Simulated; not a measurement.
# H_N in GaN (F-43m), charge +2

One charge state (+2) of a hydrogen on a lattice site in GaN (F-43m), run in a cell of 54 host atoms with 1 N taken out and 1 H put in.

Program: an electronic-structure code. Level of theory: plane-wave PAW DFT, r2SCAN; relaxation of all atoms of a supercell at fixed charge in a uniform background; PAW set soft_1. Results are calculated unless marked as measured.

**1. Set-up**

The cell holds 54 atoms: 27 Ga, 26 N and 1 H. Cell: a = 9.542 Å, b = 9.542 Å, c = 9.542 Å, α = 60.0°, β = 60.0°, γ = 60.0°. It derives from GaN (space group F-43m). Nearest the centre at fractional (0.417, 0.417, 0.417): H28 at 0.00 Å, Ga29 at 1.95 Å, Ga45 at 1.95 Å, Ga33 at 1.95 Å, Ga27 at 1.95 Å, N46 at 3.18 Å, N34 at 3.18 Å, N16 at 3.18 Å. The cell carries charge +2.

As a file:

```xyz
54
Lattice="0.0000 6.7473 6.7473 6.7473 0.0000 6.7473 6.7473 6.7473 0.0000" Properties=species:S:1:pos:R:3 pbc="T T T"
Ga    0.0000    0.0000    0.0000
N     1.1245    1.1245    1.1245
Ga    2.2491    2.2491    0.0000
N     3.3736    3.3736    1.1245
Ga    4.4982    4.4982    0.0000
N     5.6227    5.6227    1.1245
Ga    2.2491    0.0000    2.2491
N     3.3736    1.1245    3.3736
Ga    4.4982    2.2491    2.2491
N     5.6227    3.3736    3.3736
Ga    6.7473    4.4982    2.2491
N     7.8718    5.6227    3.3736
Ga    4.4982    0.0000    4.4982
N     5.6227    1.1245    5.6227
Ga    6.7473    2.2491    4.4982
N     7.8718    3.3736    5.6227
Ga    8.9964    4.4982    4.4982
N    10.1209    5.6227    5.6227
Ga    0.0000    2.2491    2.2491
N     1.1245    3.3736    3.3736
Ga    2.2491    4.4982    2.2491
N     3.3736    5.6227    3.3736
Ga    4.4982    6.7473    2.2491
N     5.6227    7.8718    3.3736
Ga    2.2491    2.2491    4.4982
N     3.3736    3.3736    5.6227
Ga    4.4982    4.4982    4.4982
H     5.6227    5.6227    5.6227
Ga    6.7473    6.7473    4.4982
N     7.8718    7.8718    5.6227
Ga    4.4982    2.2491    6.7473
N     5.6227    3.3736    7.8718
Ga    6.7473    4.4982    6.7473
N     7.8718    5.6227    7.8718
Ga    8.9964    6.7473    6.7473
N    10.1209    7.8718    7.8718
Ga    0.0000    4.4982    4.4982
N     1.1245    5.6227    5.6227
Ga    2.2491    6.7473    4.4982
N     3.3736    7.8718    5.6227
Ga    4.4982    8.9964    4.4982
N     5.6227   10.1209    5.6227
Ga    2.2491    4.4982    6.7473
N     3.3736    5.6227    7.8718
Ga    4.4982    6.7473    6.7473
N     5.6227    7.8718    7.8718
Ga    6.7473    8.9964    6.7473
N     7.8718   10.1209    7.8718
Ga    4.4982    4.4982    8.9964
N     5.6227    5.6227   10.1209
Ga    6.7473    6.7473    8.9964
N     7.8718    7.8718   10.1209
Ga    8.9964    8.9964    8.9964
N    10.1209   10.1209   10.1209
```

The host's dielectric constants go in as inputs: 6.00 for the electrons alone, 10.56 with the ions, computed on the host (DFPT, PBEsol, on the r2SCAN cell), and a cell off the functional's own equilibrium shifts the ionic part.

The cell's shortest repeat is 9.5 Å.

**2. Relaxing the atoms, r2SCAN**

Each atom starts 0.05 Å or so off its site in a random direction: a symmetric start keeps its symmetry, and would miss off-centre moves and Jahn–Teller distortions. Forces are taken on a 2×2×2 shifted mesh. The cell holds 2 electrons fewer than the neutral one, with a uniform background that keeps it neutral on the whole.

qp2.relax/input.yaml reads:

```yaml
crystal:
  lattice:
    - [0.0, 2.24909694, 2.24909694]
    - [2.24909694, 0.0, 2.24909694]
    - [2.24909694, 2.24909694, 0.0]
  atoms:
    - { symbol: Ga, position: [0.0, 0.0, 0.0] }
    - { symbol: "N", position: [0.25, 0.25, 0.25] }
  supercell: [3, 3, 3]
  defects: [{ substitution: { at: 27, symbol: H } }]
total_charge: 2
basis:
  ecutwfc: 500
  xc_grid: 2
hamiltonian:
  xc: r2scan
  pseudopotentials: { kind: paw, paw: { folder: soft_1 } }
kpoints:
  mp_grid: { grid: [2, 2, 2], shift: [0.5, 0.5, 0.5] }
scf:
  occupations: { method: fixed }
  max_iter: 100
output:
  forces: true
  charged_corrections:
    epsilon: 6.0
    static_epsilon: 10.56
    defect_position: [0.416667, 0.416667, 0.416667]
relax:
  f_tol: 0.02
  max_steps: 60
  random_displacement: { amplitude: 0.05, seed: 7826 }
checkpoint:
  write: "../qp2.relax.run"
  compress: false
  write_wavefunctions: false
  write_every: 100000
```

Started as:

```sh
dft run input.yaml --threads 8 --pin off --max-ram 18841MiB --backend cpu --events-out ev --progress --plain --runs-dir out
```

Numbers of over 12 decimals in the logs are rounded to 6 here.

The program printed:

```text
[... repeated set-up lines and file paths are left out, and long positions are rounded to six places ...]
Engine: dft, aarch64-unknown-linux-gnu
Pseudopotentials: kind: paw
Pseudopotential: Ga, paw, valence charge 13, recommended cutoff 500 eV (meta_gga), soft_1/Ga.paw
Pseudopotential: N, paw, valence charge 5, recommended cutoff 500 eV (meta_gga), soft_1/N.paw
Pseudopotential: H, paw, valence charge 1, recommended cutoff 500 eV (meta_gga), soft_1/H.paw
Functional definition: r2SCAN
  parameter k0 = 0.174
  parameter k1 = 0.065
  parameter a1 = 4.9479
  exchange = r2scan_x(k0 = k0, k1 = k1, a1 = a1)
  correlation = r2scan_c
Crystal: 54 atoms, lattice volume = 614.353 Å³
Basis set: ecut = 500 eV, 15593 PW (Γ), exchange–correlation on 144×144×144 points (8 copies of the dense FFT grid, shifted against one another)
Bands: 294, of which v1, the nominal top of the filled ones, is band 240 counted from 1 (239 counted from 0)
Symmetry: 1 space group operations
k-points: 4 of 8 (time reversal used)
Non-local potential: Ga, projectors of the file, l = 0: 2, l = 1: 2, l = 2: 3, l = 3: 1
Non-local potential: N, projectors of the file, l = 0: 2, l = 1: 2, l = 2: 1
Non-local potential: H, projectors of the file, l = 0: 2, l = 1: 1
PAW form: soft (Blöchl's): semilocal exchange-correlation on the pseudo side does not see the compensation charge
PAW frozen core: Ga, regenerated for the run's functional (the file was generated under x = pbe(κ = 0.804, μ = 0.219515), c = pbe(β = 0.066725))
PAW frozen core: N, regenerated for the run's functional (the file was generated under x = pbe(κ = 0.804, μ = 0.219515), c = pbe(β = 0.066725))
PAW one-centre angular grid: Ga, 590 points (default); XC on 160 Gauss nodes
PAW one-centre angular grid: N, 302 points (default); XC on 160 Gauss nodes
PAW one-centre angular grid: H, 302 points (default); XC on 160 Gauss nodes
Initial density: superposition of atomic densities (chi_scale 0.1, normalization cell, long waves kept (reshape's long-wave potential 0.26 eV rms))
Initial wavefunctions: pseudopotential atomic-orbital guess
Functional: x = r2scan, c = r2scan; τ floored in thin density (d = 2e-4 eV/Å³)
SCF iter   1: F=—  HF=-112426.261270 eV  |F-HF|=—  |Δ(HF+E_count)|=         —  Δρ=1.27e-1  dr2=7.38e1  dr2_τ=7.25e0  ethr=3.10e-3  ⟨swp⟩=4.0  Hψ=3075  notcnv=0  defer=196
preconditioner: auto → Resta (q_TF=auto, 2.618 Å⁻¹)  ε∞=4.3  [insulator: Δε(μ)=2.924 eV  Ē_g=18.054 eV  n_scr=168 (ndim 8)  ℏωp=32.8 eV  f_vac=0.000  ε∞_Penn≈4.3]
SCF iter   2: F=—  HF=-112408.869153 eV  |F-HF|=—  |Δ(HF+E_count)|=    1.74e1  Δρ=5.48e-2  dr2=1.01e1  dr2_τ=1.03e0  ethr=3.10e-3  ⟨swp⟩=2.5  Hψ=2263  notcnv=0  defer=207
SCF iter   3: F=—  HF=-112409.148338 eV  |F-HF|=—  |Δ(HF+E_count)|=   2.79e-1  Δρ=1.86e-2  dr2=1.70e0  dr2_τ=1.14e-1  ethr=2.10e-3  ⟨swp⟩=2.0  Hψ=1292  notcnv=0  defer=204
SCF iter   4: F=—  HF=-112408.995542 eV  |F-HF|=—  |Δ(HF+E_count)|=   1.53e-1  Δρ=4.63e-3  dr2=7.83e-2  dr2_τ=3.56e-3  ethr=3.54e-4  ⟨swp⟩=3.0  Hψ=1949  notcnv=0  defer=207
SCF iter   5: F=—  HF=-112409.054022 eV  |F-HF|=—  |Δ(HF+E_count)|=   5.85e-2  Δρ=2.28e-3  dr2=3.25e-2  dr2_τ=3.97e-3  ethr=1.63e-5  ⟨swp⟩=3.0  Hψ=1955  notcnv=0  defer=208
SCF iter   6: F=—  HF=-112409.040555 eV  |F-HF|=—  |Δ(HF+E_count)|=   1.35e-2  Δρ=3.96e-4  dr2=9.41e-4  dr2_τ=3.18e-5  ethr=6.78e-6  ⟨swp⟩=2.0  Hψ=1948  notcnv=0  defer=208
SCF iter   7: F=—  HF=-112409.041138 eV  |F-HF|=—  |Δ(HF+E_count)|=   5.83e-4  Δρ=1.66e-4  dr2=1.29e-4  dr2_τ=1.53e-5  ethr=1.96e-7  ⟨swp⟩=2.0  Hψ=2144  notcnv=0  defer=208
SCF iter   8: F=—  HF=-112409.041162 eV  |F-HF|=—  |Δ(HF+E_count)|=   2.34e-5  Δρ=6.17e-5  dr2=2.15e-5  dr2_τ=1.41e-6  ethr=2.68e-8  ⟨swp⟩=2.0  Hψ=1940  notcnv=0  defer=208
SCF iter   9: F=-112409.041164 eV  HF=-112409.041164 eV  |F-HF|=1.80e-7  |Δ(HF+E_count)|=   2.27e-6  Δρ=1.70e-5  dr2=1.64e-6  dr2_τ=8.31e-8  ethr=2.08e-9  ⟨swp⟩=3.2  Hψ=3113  notcnv=0
SCF 1 converged in 9 iterations: F = -112409.041164 eV  dr2 = 1.64e-6
  greatest PAW one-centre occupation: 0.994 electrons in one spin orbital (limit 2), on the Ga atom at site 44 (counted from 0), in its partial waves of l = 2
relax step   1: F+E_penalty+E_count = -112409.04116385 eV  Δ(F+E_penalty+E_count) = +0.000e0 eV  max|allowed force component| = 2.216e0 eV/Å  Δτ_max = 0.0000 Å  (9 SCF iters, dr2 threshold 1.00e-5 eV, accepted)
[... the SCF cycles and remarks between the steps are left out from here to the last step ...]
relax step   2: F+E_penalty+E_count = -112411.16260654 eV  Δ(F+E_penalty+E_count) = -2.121e0 eV  max|allowed force component| = 1.097e0 eV/Å  Δτ_max = 0.1960 Å  (7 SCF iters, dr2 threshold 1.00e-4 eV, accepted)
relax step   3: F+E_penalty+E_count = -112411.71094627 eV  Δ(F+E_penalty+E_count) = -5.483e-1 eV  max|allowed force component| = 3.111e-1 eV/Å  Δτ_max = 0.0489 Å  (6 SCF iters, dr2 threshold 7.52e-5 eV, accepted)
relax step   4: F+E_penalty+E_count = -112411.74402780 eV  Δ(F+E_penalty+E_count) = -3.308e-2 eV  max|allowed force component| = 9.437e-2 eV/Å  Δτ_max = 0.0686 Å  (6 SCF iters, dr2 threshold 7.78e-6 eV, accepted)
relax step   5: F+E_penalty+E_count = -112411.74925348 eV  Δ(F+E_penalty+E_count) = -5.226e-3 eV  max|allowed force component| = 1.280e-2 eV/Å  Δτ_max = 0.0520 Å  (6 SCF iters, dr2 threshold 7.16e-7 eV, accepted)
iter 1 solved again at ethr=1.22e-10 eV; its pass at ethr=3.10e-3 eV (dr2=5.86e-7 eV) is discarded
SCF iter   1: F=—  HF=-112411.749253 eV  |F-HF|=—  |Δ(HF+E_count)|=         —  Δρ=1.03e-5  dr2=5.86e-7  dr2_τ=3.35e-8  ethr=1.22e-10  ⟨swp⟩=1.0  Hψ=2592  notcnv=0  defer=194
SCF iter   2: F=—  HF=-112411.749254 eV  |F-HF|=—  |Δ(HF+E_count)|=   1.51e-7  Δρ=5.03e-6  dr2=1.51e-7  dr2_τ=8.71e-9  ethr=1.22e-10  ⟨swp⟩=2.0  Hψ=1941  notcnv=0  defer=194
SCF iter   3: F=-112411.749254 eV  HF=-112411.749254 eV  |F-HF|=2.68e-8  |Δ(HF+E_count)|=   1.33e-7  Δρ=2.77e-6  dr2=4.90e-8  dr2_τ=1.43e-9  ethr=2.08e-11  ⟨swp⟩=4.0  Hψ=3173  notcnv=0
SCF 6 converged in 3 iterations: F = -112411.749254 eV  dr2 = 4.90e-8
relax step   6: F+E_penalty+E_count = -112411.74925374 eV  Δ(F+E_penalty+E_count) = -2.615e-7 eV  max|allowed force component| = 1.275e-2 eV/Å  Δτ_max = 0.0000 Å  (3 SCF iters, accepted)
NSCF: frozen V_eff on 4 k-points
the band table was solved once a step of the walk had ended and its energy, with any forces and stress, was formed, with the checks that follow a solve (4496 applications of the Hamiltonian). They found nothing against the state; [...]
iter 1 solved again at ethr=1.02e-11 eV; its pass at ethr=3.10e-3 eV (dr2=4.90e-8 eV) is discarded
SCF iter   1: F=—  HF=-112411.749254 eV  |F-HF|=—  |Δ(HF+E_count)|=         —  Δρ=2.77e-6  dr2=4.90e-8  dr2_τ=1.43e-9  ethr=1.02e-11  ⟨swp⟩=1.0  Hψ=3276  notcnv=0
SCF iter   2: F=-112411.749254 eV  HF=-112411.749254 eV  |F-HF|=1.39e-8  |Δ(HF+E_count)|=   1.98e-8  Δρ=1.84e-6  dr2=2.30e-8  dr2_τ=3.21e-10  ethr=1.02e-11  ⟨swp⟩=3.0  Hψ=3048  notcnv=0
SCF 7 converged in 2 iterations: F = -112411.749254 eV  dr2 = 2.30e-8
NSCF: frozen V_eff on 4 k-points
the band table was solved once a step of the walk had ended and its energy, with any forces and stress, was formed, with the checks that follow a solve (3524 applications of the Hamiltonian). They found nothing against the state; [...]
SCF converged after 2 iterations
Free energy (F): -112411.749254 eV
Harris-Foulkes:  -112411.749254 eV  (|F-HF|=1.39e-8)
Internal energy: -112411.749254 eV  (E = F + TS)
E sigma→0 (E₀):  -112411.749254 eV
Fermi energy:    9.211379 eV
--- Per-component energies (eV) ---
  E_band       = -482.891876
  E_kinetic    = 6348.669736
  E_local      = -38669.642942  (includes V_loc(G=0)·N_el)
  E_nonlocal   = -1472.239050
  E_hartree    = 24482.338533
  E_xc         = -3057.819897
  E_vxc        = -3680.771953  (∫ρ·V_xc dr)
  E_paw        = -57680.948825  (= ΣΔE_a)
  E_vpaw       = -12173.844287  (= ΣTr[D̂ρ^β])
  E_aug_tail   = 0.000416  (compensation charges beyond the density's cutoff)
  E_vtau       = 200.259821  (kinetic-family band-sum trace: ∫τ·v_τ [+ j·A + Jᵃ·Aᵃ] dr)
  E_ewald      = -42343.705776
  E_core_change = -18.401449  (= ΣΔE_core)
  E_smearing   = -0.000000  (= −TS)
  E_closure    = -0.000000  (closes the sum)
  E_deformation_potential = 35.917773  (in the stress; not in F)
  Σ components = -112411.749254   (vs F -112411.749254, Δ=0.00e0)
--- Forces (eV/Å), atoms counted from 1 ---
  atom   1  Ga    -0.00428494    -0.00483798    -0.00042084
  atom   2  N     -0.00100716     0.00373740    -0.00012066
  [... 9 atoms left out ...]
  atom  12  N      0.00274432    -0.00036954    -0.00431916
  [... 3 atoms left out ...]
  atom  16  N      0.00501338    -0.00377600    -0.00175779
  [... 10 atoms left out ...]
  atom  27  Ga    -0.00730963    -0.00230313    -0.00629422
  atom  28  H     -0.00816406    -0.00101287    -0.00633465
  atom  29  Ga     0.00917166     0.00766420    -0.01158148
  atom  30  N      0.00145097     0.00343805     0.00190017
  [... 2 atoms left out ...]
  atom  33  Ga     0.01213957    -0.00866954     0.01273298
  atom  34  N      0.00419383     0.00003507     0.00292840
  [... 10 atoms left out ...]
  atom  45  Ga    -0.00848324     0.01009496     0.00905427
  atom  46  N     -0.00003551     0.00339903     0.00129328
  [... 8 atoms left out ...]
  max |Σ_I F_I| component: 9.19e-4 eV/Å
--- Charged-cell corrections in eV (Makov–Payne, q = +2.000 e, ε = 10.560) ---
  F (periodic)     = -112411.749254  (uncorrected; the corrections below are reported, never added to it)
  E_corr1          = +0.926584  (monopole, q²α_M/2εL)
  F Makov-Payne    = -112410.822670  (F + E_corr1; no measured alignment; for a localised charge, not one spread in a band: unchecked)
  no potential alignment in this run, which stands beside a crystal: run the host's input off dft write-host-input, and read the two finished runs by dft place-levels (neither reads a slab, a wire or a sheet, whose cell leaves a vacuum)
--- Band table (eV) ---
  k-point 0: bands = ["-7.3917", "-6.9687", "-6.8355", "-6.8318", [... 286 left out ...] "18.5429", "18.6694", "18.8908", "19.4064"]
  k-point 1: bands = ["-7.2201", "-7.0766", "-6.9510", "-6.8939", [... 286 left out ...] "18.4454", "18.4501", "18.9759", "19.1128"]
  [... further k-points left out ...]
--- Relaxed structure (6 steps of the walk, 6 accepted, 0 SCFs on fresh bases) ---
  F+E_penalty+E_count = -112411.74925374 eV   max|allowed force component| = 1.275e-2 eV/Å
  atoms:
    - { symbol: Ga, position: [-0.000418, -0.000288, -0.000404] }
    - { symbol: N, position: [0.083187, 0.083349, 0.083183] }
    [... 9 atoms left out ...]
    - { symbol: N, position: [0.083098, 0.417705, 0.748211] }
    [... 3 atoms left out ...]
    - { symbol: N, position: [0.083226, 0.748336, 0.417477] }
    [... 10 atoms left out ...]
    - { symbol: Ga, position: [0.324639, 0.324951, 0.324623] }
    - { symbol: H, position: [0.415943, 0.418826, 0.416579] }
    - { symbol: Ga, position: [0.324872, 0.325175, 0.691718] }
    - { symbol: N, position: [0.417539, 0.417722, 0.748278] }
    [... 2 atoms left out ...]
    - { symbol: Ga, position: [0.325248, 0.690883, 0.325205] }
    - { symbol: N, position: [0.417562, 0.748360, 0.417477] }
    [... 10 atoms left out ...]
    - { symbol: Ga, position: [0.692129, 0.325013, 0.324708] }
    - { symbol: N, position: [0.748337, 0.417708, 0.417503] }
    [... 8 atoms left out ...]
```

Run time: 2.3 min. Hardware: 8 threads of Arm Neoverse V2, shared host; peak memory 4.8 GiB.

The steps of the relaxation:

| step | energy less that of the first step (eV) | largest force component (eV/Å) |
| --- | --- | --- |
| 1 | 0.0000 | 2.2160 |
| 2 | -2.1214 | 1.0969 |
| 3 | -2.6698 | 0.3111 |
| 4 | -2.7029 | 0.0944 |
| 5 | -2.7081 | 0.0128 |
| 6 | -2.7081 | 0.0128 |

The atoms that moved most (Å, from the sites as typed, ahead of the random displacement):

| atom | dx | dy | dz | length |
| --- | --- | --- | --- | --- |
| Ga27 | -0.115 | -0.116 | -0.116 | 0.201 |
| Ga45 | -0.114 | 0.115 | 0.115 | 0.199 |
| Ga29 | 0.114 | 0.113 | -0.113 | 0.196 |
| Ga33 | 0.108 | -0.108 | 0.108 | 0.188 |
| Ga43 | -0.021 | 0.002 | -0.002 | 0.021 |
| Ga11 | -0.002 | 0.002 | -0.021 | 0.021 |
| Ga47 | -0.002 | 0.021 | -0.002 | 0.021 |
| Ga31 | 0.002 | -0.021 | -0.002 | 0.021 |

The largest force component ends at 0.0128 eV/Å, within the tolerance of 0.02 eV/Å. The energy fell by 2.71 eV, counted from the randomly displaced start.

Neighbours of H28 at the end:

| atom | distance (Å) |
| --- | --- |
| Ga33 | 2.120 |
| Ga29 | 2.144 |
| Ga45 | 2.152 |
| Ga27 | 2.159 |
| N34 | 3.157 |
| N16 | 3.160 |
| N32 | 3.163 |
| N30 | 3.167 |
| N12 | 3.170 |
| N46 | 3.171 |
| N44 | 3.177 |
| N10 | 3.178 |
| N26 | 3.181 |
| N24 | 3.183 |
| N40 | 3.187 |
| N22 | 3.190 |

**3. Results**

```
charge                                                                 : +2
total moment                                                           : none, the run has no spin polarisation
energy gained in the first finished relaxation of this state as set up : 2.71 eV, from the randomly displaced start
largest displacement from the ideal sites                              : 0.20 Å
neighbours of H28                                                      : Ga 2.12, Ga 2.14, Ga 2.15, Ga 2.16, N 3.16, N 3.16, N 3.16, N 3.17, N 3.17, N 3.17, N 3.18, N 3.18, N 3.18, N 3.18 Å
move of H28 off its site                                               : 0.02 Å
```

What this shows: At charge +2 the cell relaxes by 2.71 eV from its start (a figure that depends in part on that start) in its first finished relaxation; after the last one (r2SCAN) atoms stand up to 0.20 Å from the ideal sites. The energy fell by 2.708 eV from the randomly displaced start; against the sites as typed, Ga27 ends farthest off, by 0.20 Å. The character of the states at the filling edge was not obtained, because no run with that analysis finished for this charge. Keep in mind: r2SCAN makes the gap too small and tends to spread out bound carriers.

[Logs are printed without paths, hosts, clocks, repeated set-up lines and the standing remarks that a program may print on its own settings, such as how far it seeks lower states.]

[Hosts, paths, dates, database ids (printed as entryN), source tags and the programs' standing remarks are cut or masked in the printed files.]

[A defect's name tells the site on which it was built; relaxed atoms can leave that site.]

[For some hosts the program warned that the k-mesh of the response run may be too coarse for force constants and the static dielectric constant; such warnings are not shown here.]
